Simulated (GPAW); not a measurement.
# O K ELNES/XANES of wurtzite (ZnO)₁₋ₓ(CdO)ₓ at x = 0.875 from DFT, part 2 of 3

What does the O K edge look like in wurtzite (ZnO)₁₋ₓ(CdO)ₓ at x = 0.875?

GPAW 26.7.0; X-ray absorption from dipole matrix elements to empty bands, plane-wave PAW LDA.

So far. Step 3 (The field without a hole): The mesh shows no gap, so the system is treated as a metal and the core electron is put at the Fermi level (neutral cell).

### Step 5. Spectrum with XCH, O atom 2

The holes are 5.8 Å apart. In GPAW the data set carries the hole's charge, so charge=0 means a charged cell and charge=-1 a neutral one. The excited electron is kept in the cell, where it fills the lowest empty states and screens the hole. After the field has converged, empty bands are computed with the density fixed and the dipole matrix elements are summed.

The absorber has 1 Zn at 1.99 Å and 3 Cd at 2.21 Å (distorted tetrahedral).

Input file xas.py:

```python
import numpy as np
from ase import Atoms
from ase.parallel import parprint, paropen
from gpaw import GPAW, PW, FermiDirac, Mixer, MixerDif, setup_paths
from gpaw.test import gen
setup_paths.insert(0, '.')
gen('O', name='fch1s', xcname='LDA', corehole=(1, 0, 1), write_xml=True)
from gpaw.mpi import world
world.barrier()

atoms = Atoms('CdOZnOCdOCdOCdOCdOCdOCdO',
    cell=[[7.2175, 0, 0],
     [0, 6.250538, 0],
     [0, 0, 5.778375]],
    scaled_positions=[[0.9996482, 0.0095166, 0.9991411],
     [0.9987224, 0.3330065, 0.1544257],
     [0.0004683, 0.3331806, 0.499135],
     [0.0012113, 0.0297402, 0.6123264],
     [0.2417756, 0.4959629, 0.0001829],
     [0.2465153, 0.8322584, 0.115864],
     [0.2441625, 0.8314037, 0.5016495],
     [0.2295896, 0.487079, 0.6109061],
     [0.4993318, 0.000167, 0.0016751],
     [0.4990128, 0.3370619, 0.1165752],
     [0.5007413, 0.335272, 0.5031764],
     [0.5010358, 0.994917, 0.6151188],
     [0.7554052, 0.4965652, 0.9999589],
     [0.7526644, 0.8328446, 0.1157399],
     [0.7582632, 0.8322227, 0.5012825],
     [0.7713994, 0.4876192, 0.6111196]],
    pbc=True)
atoms.calc = calc = GPAW(legacy_gpaw=True, mode=PW(500, force_complex_dtype=True), xc='LDA', setups={1: 'fch1s'},
    kpts={'size': (3, 3, 3), 'gamma': True}, occupations=FermiDirac(0.1),
    charge=-1, mixer=Mixer(0.1, 5, 50), maxiter=150,
    convergence={'density': 0.0001, 'eigenstates': 1e-6}, txt='scf.txt')
energy = atoms.get_potential_energy() + calc.get_reference_energy()
ef = calc.get_fermi_level()
out = dict(energy=energy, fermi=ef, forces=atoms.get_forces().tolist())
parprint(f'all-electron energy {energy:.4f} eV, Fermi level {ef:.4f} eV')
ev = np.array([[calc.get_eigenvalues(k, s) for k in range(len(calc.get_ibz_k_points()))] for s in range(calc.get_number_of_spins())])
out['homo'], out['lumo'], out['counts'] = ev[ev < ef].max(), ev[ev > ef].min(), sorted(set((ev < ef).sum((0, 2)).tolist()))
out['filled'] = (ev[:, 0] < ef).sum(1).tolist()

from ase.units import Ha
from gpaw.xas import dipole_matrix_elements
nb = int(calc.get_number_of_electrons() / 2) + 134
top, nb = nb, nb + 8 + nb // 12
nscf = calc.fixed_density(kpts={'size': (4, 4, 4), 'gamma': True}, nbands=nb,
    convergence={'bands': top, 'eigenstates': 5e-3}, maxiter=60, txt='nscf.txt')
cell = atoms.cell.array
ops = [cell.T @ U.T @ np.linalg.inv(cell.T) for U in nscf.wfs.kd.symmetry.op_scc]
E = np.arange(-6, 30, 0.1)
fwhm = np.interp(E, [4, 25], [0.9, 3.5])
Y, X, zero, highest = 0, 0, 1e9, 1e9
for spin in range(nscf.get_number_of_spins()):
    wfs = nscf.wfs
    mine = wfs.bd.get_slice()  # this rank's bands
    A = dipole_matrix_elements(wfs.setups[1])
    eps = np.zeros((wfs.kd.nibzkpts, nb))
    d = np.zeros((3, A.shape[1], wfs.kd.nibzkpts, nb), complex)
    for kpt in wfs.kpt_u:
        if kpt.s == spin and 1 in kpt.P_ani:
            eps[kpt.k, mine] = kpt.eps_n * Ha
            d[:, :, kpt.k, mine] = (kpt.weight * wfs.nspins / 2) ** 0.5 * np.inner(A, kpt.P_ani[1])
    world.sum(eps)
    world.sum(d)
    T = np.einsum('amkn,bmkn->abkn', d, d.conj()).real
    T = sum(np.einsum('ai,ijkn,bj->abkn', R, T, R) for R in ops) / len(ops)
    empty = eps > ef
    zero, highest = min(zero, eps[empty].min()), min(highest, eps[:, top - 1].min())
    lines = [(eps, T, empty)] if spin == 0 else lines + [(eps, T, empty)]
for eps, T, empty in lines:
    f = np.einsum('aakn->akn', T).reshape(3, -1)
    x = eps.ravel() - zero
    w = np.interp(x, E, fwhm) / 2.35482
    g = np.exp(-0.5 * ((E[:, None] - x) / w) ** 2) / (w * (2 * np.pi) ** 0.5)
    Y = Y + (f * empty.ravel()) @ g.T
    X = X + (f * ~empty.ravel()) @ g.T
out.update(E=E.round(2).tolist(), xas=Y.tolist(), xes=X.tolist(), zero=zero, valid=highest - zero, nk=len(eps), nb=nb)
for i in range(0, len(E), 10):
    parprint(f'{E[i]:7.2f}', *(f'{v:10.3e}' for v in Y[:, i]))
import json
with paropen('out.json', 'w') as f:
    json.dump(out, f)
```

Run with:

```sh
> OMP_NUM_THREADS=1 mpirun -n 4 gpaw python xas.py
```

Numbers of over 12 decimals in the logs are rounded to 6 here.

Log:

```text
Input parameters:
  charge: -1
  convergence: {density: 0.0001,
                eigenstates: 1e-06}
  kpts: {gamma: True,
         size: (3, 3, 3)}
  maxiter: 150
  mixer: {backend: pulay,
          beta: 0.1,
          method: separate,
          nmaxold: 5,
          weight: 50}
  mode: {ecut: 500.0,
         force_complex_dtype: True,
         name: pw}
  occupations: {fixmagmom: False,
                name: fermi-dirac,
                width: 0.1}
  setups: {1: fch1s}

Initialize ...

[... PAW data sets ...]

Reference energy: -1128712.266088  # eV

Spin-paired calculation

[... convergence settings ...]
Symmetries present (total): 1
  [... symmetry matrices ...]

27 k-points: 3 x 3 x 3 Monkhorst-Pack grid
14 k-points in the irreducible part of the Brillouin zone
       k-points in crystal coordinates                weights
   0:     0.00000000    0.00000000    0.00000000          1/27
   1:     0.00000000    0.00000000    0.33333333          2/27
   2:     0.00000000    0.33333333   -0.33333333          2/27
   3:     0.00000000    0.33333333    0.00000000          2/27
   4:     0.00000000    0.33333333    0.33333333          2/27
   5:     0.33333333   -0.33333333   -0.33333333          2/27
   6:     0.33333333   -0.33333333    0.00000000          2/27
   7:     0.33333333   -0.33333333    0.33333333          2/27
   8:     0.33333333    0.00000000   -0.33333333          2/27
   9:     0.33333333    0.00000000    0.00000000          2/27
          ...
  13:     0.33333333    0.33333333    0.33333333          2/27

Wave functions: Plane wave expansion
  Cutoff energy: 500.000 eV
  Number of coefficients (min, max): 6595, 6653
  Pulay-stress correction: 0.000000 eV/Ang^3 (de/decut=0.000000)
  Using FFTW library
  Wavefunction extrapolation:
    Improved wavefunction reuse through dual PAW basis

Occupation numbers: Fermi-Dirac:
  width: 0.1000  # eV

Eigensolver
   Davidson(niter=2)

Densities:
  Coarse grid: 40*35*30 grid
  Fine grid: 80*70*60 grid
  Total Charge: 0.000000

Density mixing:
  Method: separate
  Backend: pulay
  Linear mixing parameter: 0.1
  old densities: 5
  Width of damping distribution: 1.1
  Damping of long wavelength oscillations: 50

[... Hamiltonian set-up ...]
Number of atoms: 16
Number of atomic orbitals: 104
Number of bands in calculation: 91
Number of valence electrons: 145
Bands to converge: occupied

... initialized

Initializing position-dependent things.

Density initialized from atomic densities
Creating initial wave functions:
  91 bands from LCAO basis set

Positions:
   0 Cd     7.214961    0.059484    5.773412    ( 0.0000,  0.0000,  0.0000)
   1 O      7.208279    2.081470    0.892330    ( 0.0000,  0.0000,  0.0000)
   2 Zn     0.003380    2.082558    2.884189    ( 0.0000,  0.0000,  0.0000)
   3 O      0.008743    0.185892    3.538252    ( 0.0000,  0.0000,  0.0000)
   4 Cd     1.745015    3.100035    0.001057    ( 0.0000,  0.0000,  0.0000)
   5 O      1.779224    5.202063    0.669506    ( 0.0000,  0.0000,  0.0000)
   6 Cd     1.762243    5.196720    2.898719    ( 0.0000,  0.0000,  0.0000)
[...]
13 O      5.432355    5.205727    0.668789    ( 0.0000,  0.0000,  0.0000)
  14 Cd     5.472765    5.201840    2.896598    ( 0.0000,  0.0000,  0.0000)
  15 O      5.567575    3.047882    3.531278    ( 0.0000,  0.0000,  0.0000)

Unit cell:
           periodic     x           y           z      points  spacing
  1. axis:    yes    7.217500    0.000000    0.000000    40     0.1804
  2. axis:    yes    0.000000    6.250538    0.000000    35     0.1786
  3. axis:    yes    0.000000    0.000000    5.778375    30     0.1926

  Lengths:   7.217500   6.250538   5.778375
  Angles:   90.000000  90.000000  90.000000

Effective grid spacing dv^(1/3) = 0.1838

iter:   1  -109.931286
iter:   2  -101.352429   -0.83  -1.03
iter:   3   -92.564948   -0.45  -1.14
iter:   4   -92.124229   -1.48  -1.42
iter:   5   -91.980079   -1.85  -1.55
iter:   6   -91.777962   -2.14  -2.14
iter:   7   -91.758256   -2.98  -2.33
iter:   8   -91.757361c  -3.86  -2.62
iter:   9   -91.755204c  -3.79  -2.71
iter:  10   -91.755060c  -4.24  -3.10
iter:  11   -91.754953c  -5.30  -3.37
iter:  12   -91.754866c  -5.61  -3.45
iter:  13   -91.754860c  -5.70  -3.63
iter:  14   -91.754848c  -5.94  -3.92
iter:  15   -91.754845c  -6.67c -4.08c

Converged after 15 iterations.

Dipole moment: (0.084230, -3.539701, -4.371621) |e|*Ang

Energy contributions relative to reference atoms: (reference = -1128712.266088)

Kinetic:       +145.874095
Potential:     -136.951705
External:        +0.000000
XC:            -100.762384
Entropy (-ST):   -0.052920
Local:           +0.111609
SIC:             +0.000000
--------------------------
Free energy:    -91.781304
Extrapolated:   -91.754845

Showing only first 2 kpts
 Kpt  Band  Eigenvalues  Occupancy
  0    70      2.91092    2.00000
  0    71      3.05320    2.00000
  0    72      3.09709    2.00000
  0    73      6.57308    0.00000

  1    70      2.94876    2.00000
  1    71      2.99367    2.00000
  1    72      4.28809    1.98672
[...]
Fermi level: 4.78890

No gap
No difference between direct/indirect transitions

Forces in eV/Ang:
  0 Cd    0.00862   -1.32130   -0.63015
  1 O    -0.00814    0.01218    0.38826
  2 Zn    0.00261    0.02116    1.79040
  3 O    -0.01073    0.38683   -0.10575
  4 Cd    1.20962    0.70573   -0.62847
  5 O    -0.26829   -0.05584   -0.03151
  6 Cd    0.14635    0.05723    0.06807
[...]
13 O     0.26758   -0.06102   -0.03250
 14 Cd   -0.16295    0.04262    0.07701
 15 O     0.30137   -0.18352   -0.10164
Scalar-relativistic atomic LDA calculation for O (Oxygen, Z=8)
Core hole in 1s state (1s occupation: 1.0)
300 radial gridpoints.
|------------------------------------------------|
|------------------------------------------------|
[... the atom generator's iteration count ...]

Energy contributions:
-------------------------
Kinetic:      +54.046737
XC:            -5.876031
Potential:   -102.458324
-------------------------
Total:        -54.287618

state      eigenvalue         ekin         rmax
-----------------------------------------------
1s^1.0 :   -21.731873    30.611423        0.127
2s^2.0 :    -1.594915     4.066245        0.801
2p^4.0 :    -1.067100     3.825706        0.682
-----------------------------------------------
(units: Bohr and Hartree)

Generating PAW setup
Kinetic energy of the core from tauc = 30.636371
Cutoffs:
rc(s)=1.300
rc(p)=1.130
rc(d)=1.170
rc(vbar)=1.300
rc(comp)=1.260
rc(nct)=1.300

Kinetic energy of the core states: 30.611423
Charge: 1.0
Core electrons: 1.0
Valence electrons: 6.0
Pseudo-core charge: 0.000198
Shape function alpha=6.299
Pseudo-electron charge 5.280306
state    eigenvalue         norm
--------------------------------
2s(2) :    -1.594915     1.065643
*s    :    -0.594915
2p(4) :    -1.067100     0.787205
*p    :    -0.067100
*d    :     0.000000
--------------------------------

Diagonalizing with gridspacing h=0.050

state   all-electron     PAW
-------------------------------
2s:      -1.594915    -1.596334
2p:      -1.067100    -1.073375
*d:                   -0.060686
*f:                   -0.013559
-------------------------------
all-electron energy -1128804.0209 eV, Fermi level 4.7889 eV
[...]
27.00  3.834e-05  3.872e-05  4.073e-05
  28.00  4.344e-05  4.416e-05  4.714e-05
  29.00  4.892e-05  5.029e-05  5.358e-05
```

Elapsed: 6.4 min, on 4 MPI ranks of Arm Neoverse V1, shared host; peak memory 0.74 GiB.

The O K spectrum, O atom 2, excited-electron core hole (neutral cell) (energy from the lowest empty level; intensity scaled to a mean of 1 over the first 20 eV):

```
E (eV)  isotropic  ε ∥ x  ε ∥ y  ε ∥ z
  -2.0       0.00   0.00   0.00   0.00
  -1.5       0.00   0.00   0.00   0.00
  -1.0       0.00   0.00   0.00   0.00
  -0.5       0.04   0.05   0.04   0.04
   0.0       0.25   0.26   0.24   0.25
   0.5       0.54   0.49   0.53   0.59
   1.0       0.76   0.81   0.69   0.78
   1.5       0.97   1.02   1.01   0.87
   2.0       1.19   1.35   1.26   0.94
   2.5       1.28   1.48   1.34   1.01
   3.0       1.39   1.37   1.62   1.17
   3.5       1.71   1.71   2.02   1.40
   4.0       2.17   2.21   2.15   2.15
   4.5       2.80   2.64   2.30   3.47
   5.0       2.50   2.25   2.11   3.15
   5.5       1.55   1.33   1.45   1.87
   6.0       0.97   0.74   0.98   1.21
   6.5       0.95   0.67   0.90   1.27
   7.0       1.04   0.76   0.87   1.48
   7.5       0.99   0.85   0.81   1.30
   8.0       0.95   0.98   0.82   1.05
   8.5       1.02   1.12   0.96   0.98
   9.0       1.11   1.22   1.14   0.98
   9.5       1.13   1.21   1.22   0.95
  10.0       1.01   1.04   1.11   0.89
  10.5       0.81   0.78   0.82   0.82
  11.0       0.63   0.57   0.55   0.77
  11.5       0.51   0.43   0.39   0.71
  12.0       0.43   0.35   0.31   0.64
  12.5       0.38   0.28   0.27   0.58
  13.0       0.35   0.25   0.26   0.55
  13.5       0.35   0.25   0.28   0.54
  14.0       0.38   0.29   0.33   0.52
  14.5       0.44   0.36   0.41   0.53
  15.0       0.53   0.47   0.52   0.59
  15.5       0.64   0.59   0.63   0.69
  16.0       0.74   0.71   0.73   0.78
  16.5       0.82   0.81   0.82   0.84
  17.0       0.88   0.90   0.90   0.85
  17.5       0.94   1.00   0.98   0.85
  18.0       1.00   1.09   1.06   0.84
  18.5       1.06   1.19   1.13   0.85
  19.0       1.12   1.27   1.20   0.88
  19.5       1.17   1.31   1.25   0.95
  20.0       1.21   1.31   1.27   1.04
  20.5       1.23   1.29   1.26   1.13
  21.0       1.22   1.24   1.23   1.20
  21.5       1.20   1.18   1.19   1.23
  22.0       1.15   1.12   1.14   1.20
  22.5       1.08   1.05   1.08   1.11
  23.0       0.99   0.97   1.00   0.99
  23.5       0.89   0.89   0.90   0.87
  24.0       0.79   0.80   0.81   0.75
  24.5       0.71   0.72   0.72   0.67
  25.0       0.64   0.66   0.66   0.62
  25.5       0.61   0.61   0.62   0.59
  26.0       0.60   0.59   0.60   0.60
  26.5       0.61   0.60   0.60   0.62
  27.0       0.64   0.62   0.63   0.66
  27.5       0.68   0.66   0.67   0.71
  28.0       0.73   0.70   0.71   0.76
  28.5       0.78   0.75   0.77   0.82
  29.0       0.82   0.79   0.81   0.87
  29.5       0.86   0.83   0.85   0.91
```

Main maxima below 24 eV (height): 4.6 eV (2.84), 7.0 eV (1.04), 9.3 eV (1.14) and 20.7 eV (1.23). A K edge sees empty p states on the absorber.

The total-energy difference is 533.27 eV. One term is added: -8.83 eV, since the hole is spin-paired here and a spin-polarised one costs that much less in the free atom (computed apart). The photon energy is then 524.44 eV. The functional leaves an error in such absolute values: in the free atom LDA prices this hole 4.1 eV below PBE (computed apart), and PBE is itself good to a few eV.

### Step 6. Cell without a hole, the energy reference

The absorbing element, whose data set is made anew, changes for the next run, so it gets a reference energy of its own.

Input file scf.py:

```python
import numpy as np
from ase import Atoms
from ase.parallel import parprint, paropen
from gpaw import GPAW, PW, FermiDirac, Mixer, MixerDif, setup_paths
from gpaw.test import gen
setup_paths.insert(0, '.')
gen('Zn', name='nch1s', xcname='LDA', corehole=(1, 0, 0), write_xml=True)
from gpaw.mpi import world
world.barrier()

atoms = Atoms('CdOZnOCdOCdOCdOCdOCdOCdO',
    cell=[[7.2175, 0, 0],
     [0, 6.250538, 0],
     [0, 0, 5.778375]],
    scaled_positions=[[0.9996482, 0.0095166, 0.9991411],
     [0.9987224, 0.3330065, 0.1544257],
     [0.0004683, 0.3331806, 0.499135],
     [0.0012113, 0.0297402, 0.6123264],
     [0.2417756, 0.4959629, 0.0001829],
     [0.2465153, 0.8322584, 0.115864],
     [0.2441625, 0.8314037, 0.5016495],
     [0.2295896, 0.487079, 0.6109061],
     [0.4993318, 0.000167, 0.0016751],
     [0.4990128, 0.3370619, 0.1165752],
     [0.5007413, 0.335272, 0.5031764],
     [0.5010358, 0.994917, 0.6151188],
     [0.7554052, 0.4965652, 0.9999589],
     [0.7526644, 0.8328446, 0.1157399],
     [0.7582632, 0.8322227, 0.5012825],
     [0.7713994, 0.4876192, 0.6111196]],
    pbc=True)
atoms.calc = calc = GPAW(legacy_gpaw=True, mode=PW(500, force_complex_dtype=True), xc='LDA', setups={2: 'nch1s'},
    kpts={'size': (3, 3, 3), 'gamma': True}, occupations=FermiDirac(0.1),
    charge=0, mixer=Mixer(0.1, 5, 50), maxiter=150,
    convergence={'density': 0.0001, 'eigenstates': 1e-6}, txt='scf.txt')
energy = atoms.get_potential_energy() + calc.get_reference_energy()
ef = calc.get_fermi_level()
out = dict(energy=energy, fermi=ef, forces=atoms.get_forces().tolist())
parprint(f'all-electron energy {energy:.4f} eV, Fermi level {ef:.4f} eV')
ev = np.array([[calc.get_eigenvalues(k, s) for k in range(len(calc.get_ibz_k_points()))] for s in range(calc.get_number_of_spins())])
out['homo'], out['lumo'], out['counts'] = ev[ev < ef].max(), ev[ev > ef].min(), sorted(set((ev < ef).sum((0, 2)).tolist()))
out['filled'] = (ev[:, 0] < ef).sum(1).tolist()
import json
with paropen('out.json', 'w') as f:
    json.dump(out, f)
```

Run with:

```sh
> OMP_NUM_THREADS=1 mpirun -n 4 gpaw python scf.py
```

Log:

```text
Input parameters:
  convergence: {density: 0.0001,
                eigenstates: 1e-06}
  kpts: {gamma: True,
         size: (3, 3, 3)}
  maxiter: 150
  mixer: {backend: pulay,
          beta: 0.1,
          method: separate,
          nmaxold: 5,
          weight: 50}
  mode: {ecut: 500.0,
         force_complex_dtype: True,
         name: pw}
  occupations: {fixmagmom: False,
                name: fermi-dirac,
[...]
*s    :     0.771506
4p(0) :    -0.045217     1.008310
*p    :     0.954783
3d(10):    -0.383140     0.154691
*d    :     0.616860
--------------------------------

Diagonalizing with gridspacing h=0.050

state   all-electron     PAW
-------------------------------
4s:      -0.228494    -0.228671
4p:      -0.045217    -0.045275
3d:      -0.383140    -0.383726
*f:                    0.072913
-------------------------------
all-electron energy -1129337.2875 eV, Fermi level 3.2473 eV
[key lines of the parts left out:]
Converged after 13 iterations.
Dipole moment: (0.045283, -3.353973, -4.052074) |e|*Ang
Free energy:    -74.370354
Fermi level: 3.24731
```

Elapsed: 74 s, on 4 MPI ranks; peak memory 0.35 GiB.

Reference energy: -1129337.288 eV with the cores included.

[end of part 2 of 3]

[Banner, clock and machine lines of the logs are left out without a mark of their own.]

[Logs are printed without paths, hosts, clocks, repeated set-up lines and the standing remarks that a program may print on its own settings, such as how far it seeks lower states.]

[Hosts, paths, dates, database ids (printed as entryN), source tags and the programs' standing remarks are cut or masked in the printed files.]

[Lists of maxima count a maximum above −3 eV only where it reaches 4 % of the highest in the window and stands out from its surroundings by 2 % of it (1.5 % where it reaches 55 %); shoulders and weaker maxima are passed over, and of the rest the first, up to two pre-edge ones and the few strongest are named.]
